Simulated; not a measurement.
## Simulated STM of Ti2NO2 MXene, 3 layers, AB: cost of one run

Plane-wave DFT, LDA, built-in PAW; Tersoff-Hamann images. The cell holds 15 atoms.

The input, input.yaml:

```yaml
crystal:
  lattice:
    - [2.9402275006, 0.0, 0.0]
    - [-1.4701137503, 2.5463117085, 0.0]
    - [0.0, 0.0, 35.5951799332]
  atoms:
    - { symbol: O, position: [0.3333333333, 0.6666666667, 0.2387963768] }
    - { symbol: Ti, position: [0.6666666667, 0.3333333333, 0.2650326511] }
    - { symbol: "N", position: [0.0, 0.0, 0.2999587063] }
    - { symbol: Ti, position: [0.3333333333, 0.6666666667, 0.3348855123] }
    - { symbol: O, position: [0.6666666667, 0.3333333333, 0.3611448915] }
    - { symbol: O, position: [0.6666666667, 0.3333333333, 0.4444886752] }
    - { symbol: Ti, position: [0.0, 0.0, 0.4707390439] }
    - { symbol: "N", position: [0.3333333333, 0.6666666667, 0.5056586216] }
    - { symbol: Ti, position: [0.6666666667, 0.3333333333, 0.5405820709] }
    - { symbol: O, position: [0.0, 0.0, 0.566849071] }
    - { symbol: O, position: [0.3333333333, 0.6666666667, 0.6388541012] }
    - { symbol: Ti, position: [0.6666666667, 0.3333333333, 0.6651245825] }
    - { symbol: "N", position: [0.0, 0.0, 0.7000498408] }
    - { symbol: Ti, position: [0.3333333333, 0.6666666667, 0.734971025] }
    - { symbol: O, position: [0.6666666667, 0.3333333333, 0.7612036232] }
kpoints:
  mp_grid: { grid: [24, 24, 1] }
hamiltonian:
  xc: lda
scf:
  occupations: { method: fermi_dirac, width: 0.05 }
  convergence: { dr2_threshold: 1.0e-09 }
  n_extra_bands: 24
efield:
  axis: 3
  dipole_correction: true
  ramp_position: 0.97
  ramp_width: 0.06
output:
  band_densities: [{ e_range: [-2.0, 0] }, { e_range: [0, 2.0] }]
  write_potential: true
  write_density: true
  volumetric_format: npy
basis:
  xc_grid: 3
```

On the command line:

```bash
dft run input.yaml --threads 4 --pin off --max-ram 6144MiB --backend cpu --events-out ev --progress --plain --runs-dir out
```

The cutoff in use is 420 eV. For reference, a run of the same kind (15 atoms, 7 k-points, 86 bands and 5,135 plane waves; 11 SCF cycles) took 13 s and 0.77 GiB on the same hardware.

What time and memory should one allow on 4 threads of Arm Neoverse N1, shared host?

A cutoff of 420 eV is a sphere of radius 10.5 Å⁻¹, so a cell of 266 Å³ holds about V·G³/6π² = 5,208 plane waves. At two electrons a band, the 123 electrons need 62 bands, and 24 more are carried. Symmetry cuts the 24×24×1 mesh from 576 to 61 points. The run has 61 k-points, 86 bands and 5,135 plane waves. Taking the work of a cycle as k-points × spins × bands × plane waves, that is 8.7 times the reference, or 1.9 min at the reference's 11 cycles. The run needed 10 SCF cycles, which makes it about 1.7 min. One copy of the wavefunctions takes 0.4 GiB at 16 bytes a coefficient, against 0.046 GiB in the reference; grids, projectors and work arrays come on top. Measured: about 1.9 min, with a peak of 1.8 GiB. The estimate holds within 25 %.

[Logs are printed without paths, hosts, clocks, repeated set-up lines and the standing remarks that a program may print on its own settings, such as how far it seeks lower states.]

[Hosts, paths, dates, database ids (printed as entryN), source tags and the programs' standing remarks are cut or masked in the printed files.]
